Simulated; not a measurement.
# The 1T-CdCl2 monolayer under a gate

Aim: charge, voltage and capacitance of the 1T-CdCl2 monolayer in a field-effect set-up.

Method: plane-wave DFT, PBE-D3(BJ), built-in PAW.

## Step 1: The starting structure

The cell holds 3 atoms: 2 Cl and 1 Cd. Cell: a = 3.910 Å, b = 3.910 Å, c = 34.589 Å, α = 90.0°, β = 90.0°, γ = 120.0°. Vacuum lies along c.

## Step 2: Relaxing the slab

The starting cell is a guess, so the in-plane lattice and the atoms are relaxed first, with the slab cut off from its images along the normal.

File input.yaml:

```yaml
crystal:
  lattice:
    - [3.91, 0.0, 0.0]
    - [-1.955, 3.3861593288, 0.0]
    - [0.0, 0.0, 34.5888543835]
  atoms:
    - { symbol: Cl, position: [0.6666666667, 0.3333333333, 0.4741411733] }
    - { symbol: Cd, position: [0.0, 0.0, 0.5] }
    - { symbol: Cl, position: [0.3333333333, 0.6666666667, 0.5258588267] }
  periodic: [true, true, false]
kpoints:
  mp_grid: { grid: [12, 12, 1] }
hamiltonian:
  xc: pbe
  dispersion: d3bj
scf:
  occupations: { method: fermi_dirac, width: 0.05 }
  convergence: { dr2_threshold: 1.0e-09 }
relax:
  f_tol: 0.004
  max_steps: 90
  cell: {}
output:
  write_potential: true
  write_density: true
  volumetric_format: npy
```

The run is started by

```bash
> dft run input.yaml --threads 4 --pin off --max-ram 6144MiB --backend cpu --events-out ev --progress --plain --runs-dir out
```

Numbers of over 12 decimals in the logs are rounded to 6 here.

The log of the run:

```text
Warning: relax.cell: scf.convergence.dr2_threshold = 1e-9 eV is looser than the 2.15862920333e-10 eV advised for a relaxation that steers and ends on the stress (1e-10 eV for each atom of the cell: 3, times the square of relax.cell.stress_2d_tol = 0.05 N/m over 11.8 Å (the atoms' height at the walk's start and 5 Å past either face), 4.241e-2 GPa, over a crystal's default 0.05). What an SCF threshold leaves in a stress goes as its square root, and in the free energy as the threshold itself, and one threshold admits the most on a small cell: [figures from the program's tests cut] Set scf.convergence.dr2_threshold to 2.15862920333e-10 eV or tighter. [rest of the remark cut]
Engine: dft, aarch64-unknown-linux-gnu
Pseudopotentials: kind: paw
Pseudopotential: Cl, paw, valence charge 7, recommended cutoff 420 eV (normal), Cl.paw
Pseudopotential: Cd, paw, valence charge 20, recommended cutoff 420 eV (normal), Cd.paw
Functional definition: PBE
  parameter kappa = 0.804
  parameter beta = 0.066725
  exchange = pbe_x(kappa = kappa, mu = beta*pi^2/3)
  correlation = pbe_c(beta = beta)
Crystal: 3 atoms, lattice volume = 457.952 Å³
Basis set: ecut = 420 eV, 9067 PW (Γ), exchange–correlation on 54×54×480 points (8 copies of the dense FFT grid, shifted against one another)
Bands: 21, of which v1, the nominal top of the filled ones, is band 17 counted from 1 (16 counted from 0)
Symmetry: 12 space group operations
Space group: P-3m1 (ITA 164), of the structure as read, at distance tolerance 7.7e-5 Å
k-points: 19 of 144
Non-local potential: Cl, projectors of the file, l = 0: 2, l = 1: 2, l = 2: 2
Non-local potential: Cd, projectors of the file, l = 0: 3, l = 1: 2, l = 2: 2, l = 3: 1
PAW form: soft (Blöchl's): semilocal exchange-correlation on the pseudo side does not see the compensation charge
PAW one-centre angular grid: Cl, 110 points (default); XC on 64 Gauss nodes
PAW one-centre angular grid: Cd, 590 points (default); XC on 64 Gauss nodes
Initial density: superposition of atomic densities (neutral atoms: chi_scale 0, normalization atom), corrected by the library's trained network
Initial wavefunctions: pseudopotential atomic-orbital guess
Functional: x = pbe(κ = 0.804, μ = 0.219515), c = pbe(β = 0.066725)
SCF iter   1: F=—  HF=-10415.347132 eV  |F-HF|=—  |Δ(HF+E_count)|=         —  Δρ=6.12e-4  dr2=1.11e-3  ethr=1.77e-3  ⟨swp⟩=13.6  Hψ=3290  notcnv=0
preconditioner: auto → Resta (q_TF=auto, 1.769 Å⁻¹)  ε∞=1.5  [insulator: Δε(μ)=3.916 eV  Ē_g=12.914 eV  σ=0.050 eV  W_gap=1.00  n_scr=18 (ndim 8)  ℏωp=8.8 eV  f_vac=0.842  D(μ)=0.00/eV (n_scr^D=0)  ε∞_Penn≈1.5  vacuum switching on, ρ_ref=1.2e-2 e/Å³]
SCF iter   2: F=—  HF=-10415.347729 eV  |F-HF|=—  |Δ(HF+E_count)|=   5.97e-4  Δρ=2.71e-4  dr2=2.03e-4  ethr=3.27e-6  ⟨swp⟩=4.4  Hψ=1498  notcnv=0
SCF iter   3: F=—  HF=-10415.348066 eV  |F-HF|=—  |Δ(HF+E_count)|=   3.37e-4  Δρ=8.25e-5  dr2=2.14e-5  ethr=5.97e-7  ⟨swp⟩=3.0  Hψ=814  notcnv=0
SCF iter   4: F=—  HF=-10415.348124 eV  |F-HF|=—  |Δ(HF+E_count)|=   5.79e-5  Δρ=1.86e-5  dr2=1.12e-6  ethr=6.30e-8  ⟨swp⟩=3.4  Hψ=916  notcnv=0
SCF iter   5: F=—  HF=-10415.348186 eV  |F-HF|=—  |Δ(HF+E_count)|=   6.28e-5  Δρ=3.78e-6  dr2=4.75e-8  ethr=3.29e-9  ⟨swp⟩=3.2  Hψ=916  notcnv=0
SCF iter   6: F=—  HF=-10415.348187 eV  |F-HF|=—  |Δ(HF+E_count)|=   2.04e-7  Δρ=2.25e-6  dr2=2.01e-8  ethr=1.40e-10  ⟨swp⟩=3.3  Hψ=937  notcnv=0
SCF iter   7: F=-10415.348187 eV  HF=-10415.348187 eV  |F-HF|=2.07e-9  |Δ(HF+E_count)|=   4.69e-9  Δρ=2.81e-7  dr2=1.86e-10  ethr=2.94e-12  ⟨swp⟩=10.5  Hψ=3703  notcnv=0
SCF 1 converged in 7 iterations: F = -10415.348187 eV  dr2 = 1.86e-10
  greatest PAW one-centre occupation: 1.000 electrons in one spin orbital (limit 2), on the Cd atom at site 1 (counted from 0), in its partial waves of l = 0
relax step   1: F+E_penalty+E_count = -10415.34818660 eV  Δ(F+E_penalty+E_count) = +0.000e0 eV  max|allowed force component| = 3.944e0 eV/Å  Δτ_max = 0.0000 Å  P = +13.482 N/m  Ω = 457.952 Å³  fix = [c, alpha, beta]  reactions: c +0.000 N/m  (7 SCF iters, accepted)
Crystal: 3 atoms, lattice volume = 465.832 Å³
Basis set: ecut = 420 eV, 9211 PW (Γ), exchange–correlation on 54×54×480 points (8 copies of the dense FFT grid, shifted against one another)
Initial density: handed on by an earlier stage of this run
Initial wavefunctions: those handed on with the density
iter 1 solved again at ethr=1.48e-4 eV; its pass at ethr=3.10e-3 eV (dr2=5.03e-2 eV) is discarded
SCF iter   1: F=—  HF=-10416.677320 eV  |F-HF|=—  |Δ(HF+E_count)|=         —  Δρ=3.23e-3  dr2=5.04e-2  ethr=1.48e-4  ⟨swp⟩=2.8  Hψ=3063  notcnv=0
preconditioner: auto → Resta (q_TF=auto, 1.764 Å⁻¹)  ε∞=1.5  [insulator: Δε(μ)=4.059 eV  Ē_g=12.617 eV  σ=0.050 eV  W_gap=1.00  n_scr=18 (ndim 8)  ℏωp=8.8 eV  f_vac=0.834  D(μ)=0.00/eV (n_scr^D=0)  ε∞_Penn≈1.5  vacuum switching on, ρ_ref=1.2e-2 e/Å³]
SCF iter   2: F=—  HF=-10416.663377 eV  |F-HF|=—  |Δ(HF+E_count)|=   1.39e-2  Δρ=1.55e-3  dr2=4.26e-3  ethr=1.48e-4  ⟨swp⟩=2.9  Hψ=661  notcnv=0
SCF iter   3: F=—  HF=-10416.662969 eV  |F-HF|=—  |Δ(HF+E_count)|=   4.08e-4  Δρ=5.26e-4  dr2=5.24e-4  ethr=1.25e-5  ⟨swp⟩=2.4  Hψ=616  notcnv=0
SCF iter   4: F=—  HF=-10416.663047 eV  |F-HF|=—  |Δ(HF+E_count)|=   7.76e-5  Δρ=1.21e-4  dr2=4.92e-5  ethr=1.54e-6  ⟨swp⟩=2.8  Hψ=818  notcnv=0
SCF iter   5: F=—  HF=-10416.663028 eV  |F-HF|=—  |Δ(HF+E_count)|=   1.93e-5  Δρ=4.09e-5  dr2=3.85e-6  ethr=1.45e-7  ⟨swp⟩=2.6  Hψ=785  notcnv=0
SCF iter   6: F=—  HF=-10416.663044 eV  |F-HF|=—  |Δ(HF+E_count)|=   1.69e-5  Δρ=7.38e-6  dr2=2.76e-7  ethr=1.13e-8  ⟨swp⟩=2.8  Hψ=737  notcnv=0
SCF iter   7: F=—  HF=-10416.663093 eV  |F-HF|=—  |Δ(HF+E_count)|=   4.86e-5  Δρ=1.49e-6  dr2=6.48e-9  ethr=8.11e-10  ⟨swp⟩=3.1  Hψ=759  notcnv=0
SCF iter   8: F=-10416.663093 eV  HF=-10416.663093 eV  |F-HF|=6.77e-10  |Δ(HF+E_count)|=   1.14e-9  Δρ=3.56e-7  dr2=5.28e-10  ethr=2.94e-12  ⟨swp⟩=11.2  Hψ=3171  notcnv=0
SCF 2 converged in 8 iterations: F = -10416.663093 eV  dr2 = 5.28e-10
relax step   2: F+E_penalty+E_count = -10416.66309312 eV  Δ(F+E_penalty+E_count) = -1.315e0 eV  max|allowed force component| = 2.046e0 eV/Å  Δτ_max = 0.1999 Å  P = +5.254 N/m  Ω = 465.832 Å³  energy of the carried Pulay correction = -2.529e-4 eV  fix = [c, alpha, beta]  reactions: c +0.000 N/m  (8 SCF iters, accepted)
Crystal: 3 atoms, lattice volume = 464.105 Å³
iter 1 solved again at ethr=1.41e-4 eV; its pass at ethr=3.10e-3 eV (dr2=4.80e-2 eV) is discarded
SCF iter   1: F=—  HF=-10417.197083 eV  |F-HF|=—  |Δ(HF+E_count)|=         —  Δρ=2.85e-3  dr2=4.45e-2  ethr=1.41e-4  ⟨swp⟩=2.4  Hψ=3015  notcnv=0
preconditioner: auto → Resta (q_TF=auto, 1.765 Å⁻¹)  ε∞=1.5  [insulator: Δε(μ)=4.087 eV  Ē_g=12.467 eV  σ=0.050 eV  W_gap=1.00  n_scr=18 (ndim 8)  ℏωp=8.8 eV  f_vac=0.824  D(μ)=0.00/eV (n_scr^D=0)  ε∞_Penn≈1.5  vacuum switching on, ρ_ref=1.1e-2 e/Å³]
SCF iter   2: F=—  HF=-10417.184696 eV  |F-HF|=—  |Δ(HF+E_count)|=   1.24e-2  Δρ=1.40e-3  dr2=4.28e-3  ethr=1.31e-4  ⟨swp⟩=2.9  Hψ=672  notcnv=0
SCF iter   3: F=—  HF=-10417.183924 eV  |F-HF|=—  |Δ(HF+E_count)|=   7.72e-4  Δρ=4.56e-4  dr2=6.13e-4  ethr=1.26e-5  ⟨swp⟩=2.8  Hψ=740  notcnv=0
SCF iter   4: F=—  HF=-10417.183900 eV  |F-HF|=—  |Δ(HF+E_count)|=   2.40e-5  Δρ=9.14e-5  dr2=2.51e-5  ethr=1.80e-6  ⟨swp⟩=3.2  Hψ=752  notcnv=0
SCF iter   5: F=—  HF=-10417.183926 eV  |F-HF|=—  |Δ(HF+E_count)|=   2.54e-5  Δρ=3.20e-5  dr2=2.81e-6  ethr=7.38e-8  ⟨swp⟩=3.2  Hψ=882  notcnv=0
SCF iter   6: F=—  HF=-10417.183977 eV  |F-HF|=—  |Δ(HF+E_count)|=   5.15e-5  Δρ=5.05e-6  dr2=6.40e-8  ethr=8.27e-9  ⟨swp⟩=2.8  Hψ=786  notcnv=0
SCF iter   7: F=—  HF=-10417.183977 eV  |F-HF|=—  |Δ(HF+E_count)|=   7.31e-8  Δρ=9.20e-7  dr2=3.15e-9  ethr=1.88e-10  ⟨swp⟩=2.7  Hψ=758  notcnv=0
SCF iter   8: F=-10417.183977 eV  HF=-10417.183977 eV  |F-HF|=1.08e-9  |Δ(HF+E_count)|=   3.01e-9  Δρ=1.60e-7  dr2=6.86e-11  ethr=2.94e-12  ⟨swp⟩=10.9  Hψ=2976  notcnv=0
SCF 3 converged in 8 iterations: F = -10417.183977 eV  dr2 = 6.86e-11
relax step   3: F+E_penalty+E_count = -10417.18397745 eV  Δ(F+E_penalty+E_count) = -5.209e-1 eV  max|allowed force component| = 7.145e-1 eV/Å  Δτ_max = 0.1948 Å  P = +1.039 N/m  Ω = 464.105 Å³  energy of the carried Pulay correction = -1.978e-4 eV  fix = [c, alpha, beta]  reactions: c +0.000 N/m  (8 SCF iters, accepted)
[...]
relax step   4: F+E_penalty+E_count = -10417.27474987 eV  Δ(F+E_penalty+E_count) = -9.077e-2 eV  max|allowed force component| = 1.301e-1 eV/Å  Δτ_max = 0.1611 Å  P = -0.862 N/m  Ω = 456.664 Å³  energy of the carried Pulay correction = +4.177e-5 eV  fix = [c, alpha, beta]  reactions: c -0.000 N/m  (8 SCF iters, accepted)
[...]
relax step   5: F+E_penalty+E_count = -10417.28133702 eV  Δ(F+E_penalty+E_count) = -6.587e-3 eV  max|allowed force component| = 2.869e-2 eV/Å  Δτ_max = 0.0095 Å  P = -0.453 N/m  Ω = 452.525 Å³  energy of the carried Pulay correction = +1.767e-4 eV  fix = [c, alpha, beta]  reactions: c -0.000 N/m  (7 SCF iters, accepted)
[...]
relax step   6: F+E_penalty+E_count = -10417.28459597 eV  Δ(F+E_penalty+E_count) = -3.259e-3 eV  max|allowed force component| = 2.352e-2 eV/Å  Δτ_max = 0.0063 Å  P = -0.029 N/m  Ω = 445.555 Å³  energy of the carried Pulay correction = +4.068e-4 eV  fix = [c, alpha, beta]  reactions: c -0.000 N/m  (7 SCF iters, accepted)
[...]
relax step   7: F+E_penalty+E_count = -10417.28489261 eV  Δ(F+E_penalty+E_count) = -2.966e-4 eV  max|allowed force component| = 7.729e-3 eV/Å  Δτ_max = 0.0066 Å  P = +0.009 N/m  Ω = 443.810 Å³  energy of the carried Pulay correction = +4.650e-4 eV  fix = [c, alpha, beta]  reactions: c +0.000 N/m  (6 SCF iters, accepted)
[...]
relax step   8: F+E_penalty+E_count = -10417.28491096 eV  Δ(F+E_penalty+E_count) = -1.835e-5 eV  max|allowed force component| = 9.002e-5 eV/Å  Δτ_max = 0.0018 Å  P = -0.002 N/m  Ω = 443.627 Å³  energy of the carried Pulay correction = +4.711e-4 eV  fix = [c, alpha, beta]  reactions: c -0.000 N/m  (5 SCF iters, accepted)
Initial wavefunctions: pseudopotential atomic-orbital guess (no wavefunctions were taken with the density)
iter 1 solved again at ethr=2.99e-6 eV; its pass at ethr=3.10e-3 eV (dr2=1.02e-3 eV) is discarded
SCF iter   1: F=—  HF=-10417.284453 eV  |F-HF|=—  |Δ(HF+E_count)|=         —  Δρ=2.51e-5  dr2=4.67e-7  ethr=2.99e-6  ⟨swp⟩=4.1  Hψ=4738  notcnv=0
eigensolver tolerance schedule: the retry pair's looser diagonalisation over-reported the residual by 2176.05 of it (diagonalisation noise at an unbounded share of the residual, at the tolerance the schedule requests for it); recorded, not acted on — ethr = c·dr2/N_el stays at c = 1.0e-1
SCF iter   2: F=—  HF=-10417.284505 eV  |F-HF|=—  |Δ(HF+E_count)|=   5.21e-5  Δρ=1.14e-5  dr2=1.33e-7  ethr=1.37e-9  ⟨swp⟩=4.7  Hψ=1333  notcnv=0
SCF iter   3: F=—  HF=-10417.284505 eV  |F-HF|=—  |Δ(HF+E_count)|=   1.02e-7  Δρ=3.77e-6  dr2=2.11e-8  ethr=3.92e-10  ⟨swp⟩=2.3  Hψ=631  notcnv=0
SCF iter   4: F=-10417.284505 eV  HF=-10417.284505 eV  |F-HF|=7.84e-10  |Δ(HF+E_count)|=   5.15e-9  Δρ=5.29e-7  dr2=7.43e-10  ethr=2.94e-12  ⟨swp⟩=15.7  Hψ=4127  notcnv=0
SCF 9 converged in 4 iterations: F = -10417.284505 eV  dr2 = 7.43e-10
relax step   9: F+E_penalty+E_count = -10417.28450472 eV  Δ(F+E_penalty+E_count) = +4.062e-4 eV  max|allowed force component| = 1.163e-5 eV/Å  Δτ_max = 0.0000 Å  P = -0.005 N/m  Ω = 443.627 Å³  fix = [c, alpha, beta]  reactions: c -0.000 N/m  stress off target by 4.51e-3 N/m on what of the cell is left free  SCF on the basis re-selected at this cell (its energy is not comparable with the rows above)  (4 SCF iters)
basis re-selected at this cell: Δ(F+E_penalty+E_count) = +4.062e-4 eV, ΔP = -0.002 N/m vs the last step (what re-selecting the basis moved, of the pressure what is left beyond the Pulay correction that the steps carried, after the strain that the cell walked since its last selection, with what the two solves' SCF thresholds leave and, on support functions, any second-order correction that the steps lacked; it is no m [...]
SCF converged after 4 iterations
Free energy (F): -10417.284505 eV
Harris-Foulkes:  -10417.284505 eV  (|F-HF|=7.84e-10)
Internal energy: -10417.284505 eV  (E = F + TS)
E sigma→0 (E₀):  -10417.284505 eV
Fermi energy:    -5.930334 eV
--- Per-component energies (eV) ---
  E_band       = -966.803718
  E_kinetic    = 826.084321
  E_local      = -64740.293158  (includes V_loc(G=0)·N_el)
  E_nonlocal   = 92.490381
  E_hartree    = 31927.882364
  E_xc         = -389.795094
  E_vxc        = -464.067438  (∫ρ·V_xc dr)
  E_paw        = -5403.668390  (= ΣΔE_a)
  E_vpaw       = -536.784737  (= ΣTr[D̂ρ^β])
  E_aug_tail   = 0.000193  (compensation charges beyond the density's cutoff)
  E_ewald      = 27270.543609
  E_disp       = -0.528730  (pairwise vdW)
  E_smearing   = -0.000000  (= −TS)
  E_closure    = -0.000000  (closes the sum)
  Σ components = -10417.284505   (vs F -10417.284505, Δ=0.00e0)
--- Forces (eV/Å), atoms counted from 1 ---
  atom   1  Cl    -0.00000000     0.00000000     0.00001163
  atom   2  Cd     0.00000000     0.00000000     0.00000000
  atom   3  Cl     0.00000000    -0.00000000    -0.00001163
  max |Σ_I F_I| component: 7.40e-17 eV/Å
--- 2D stress c σ (N/m, compression-positive) ---
       -0.004509       0.000000      -0.000000
        0.000000      -0.004509      -0.000000
       -0.000000      -0.000000      -0.000000
  P = ½ c Tr σ = -0.0045 N/m
--- Band table (eV; the first three rows and the last of 19) ---
  k-point 0: bands = [... 13 lower, -8.5268, -8.5268, -7.9892, -7.9892, -4.0237, -1.7222 (-1.7222°), -0.2816, -0.2268]
  k-point 1: bands = [... 13 lower, -8.6086, -8.5790, -8.1389, -7.9988, -3.8367, -1.4866 (-1.4866°), -0.1960, -0.1875]
  k-point 2: bands = [... 13 lower, -8.7254, -8.5769, -8.4465, -8.0185, -3.4178, -0.9683 (-0.9683°), -0.1379, 0.0629]
  k-point 18: bands = [... 13 lower, -9.9571, -9.6593, -8.2823, -8.2823, -2.6444, 0.5255, 0.5255, 1.7675]
  ° read free of the cell's end (the report's vacuum.weakly_bound_levels)
--- Relaxed structure (8 steps of the walk, 8 accepted, 1 SCFs on fresh bases) ---
  F+E_penalty+E_count = -10417.28450472 eV   max|allowed force component| = 1.163e-5 eV/Å   (the final SCF, on the basis selected at the relaxed cell)
  cell:  # Å, volume = 443.6268 Å³
    - [3.848358, 0, 0]
    - [-1.924179, 3.332776, 0]
    - [0, 0, 34.5888543835]
  atoms:
    - { symbol: Cl, position: [0.666667, 0.333333, 0.457923] }
    - { symbol: Cd, position: [0, 0, 0.5] }
    - { symbol: Cl, position: [0.333333, 0.666667, 0.542077] }
```

The job ended after 21 s (4 threads of Arm Neoverse V2, shared host; peak memory 0.76 GiB; 79 s of CPU time).

Step by step:

| step | energy less that of the first step (eV) | largest force component (eV/Å) | volume (Å³) |
| --- | --- | --- | --- |
| 1 | 0.0000 | 3.9444 | 457.95 |
| 2 | -1.3149 | 2.0463 | 465.83 |
| 3 | -1.8358 | 0.7145 | 464.10 |
| 4 | -1.9266 | 0.1301 | 456.66 |
| 5 | -1.9332 | 0.0287 | 452.52 |
| 6 | -1.9364 | 0.0235 | 445.56 |
| 7 | -1.9367 | 0.0077 | 443.81 |
| 8 | -1.9367 | 0.0001 | 443.63 |
| 9* | -1.9363 | 0.0000 | 443.63 |

Relaxation steps marked * repeat the geometry before them on a plane-wave basis chosen anew for their cell, so energy and pressure can jump there.

Forces are held to the 12 operations that the run works with; a distortion that breaks them can't arise in this run.

| cell as run | before | after | change |
| --- | --- | --- | --- |
| a (Å) | 3.910 | 3.848 | -1.6 % |
| b (Å) | 3.910 | 3.848 | -1.6 % |

The atoms that moved most (Å, along periodic axes as changes of fractional coordinates times the final cell, across vacuum about the mean position):

| atom | dx | dy | dz | length |
| --- | --- | --- | --- | --- |
| Cl1 | 0.000 | 0.000 | -0.561 | 0.561 |
| Cl3 | 0.000 | 0.000 | 0.561 | 0.561 |

Final coordinates:

```xyz
3
Lattice="3.8484 0.0000 0.0000 -1.9242 3.3328 0.0000 0.0000 0.0000 34.5889" Properties=species:S:1:pos:R:3
Cl    1.9242    1.1109   15.8390
Cd    0.0000    0.0000   17.2944
Cl    0.0000    2.2219   18.7498
```

Numbers from this step:

| Property | Result |
| --- | --- |
| gap on the k-mesh | 3.965 eV |

The lattice constant a goes from 3.910 to 3.848 Å.

(Part 1 of 3 ends here.)

[Logs are printed without paths, hosts, clocks, repeated set-up lines and the standing remarks that a program may print on its own settings, such as how far it seeks lower states.]

[Hosts, paths, dates, database ids (printed as entryN), source tags and the programs' standing remarks are cut or masked in the printed files.]

[Maps of the electrostatic potential energy from the program leave out the sawtooth potential of an applied field or a dipole correction, so their vacuum need not be flat; planar profiles and work functions include it.]
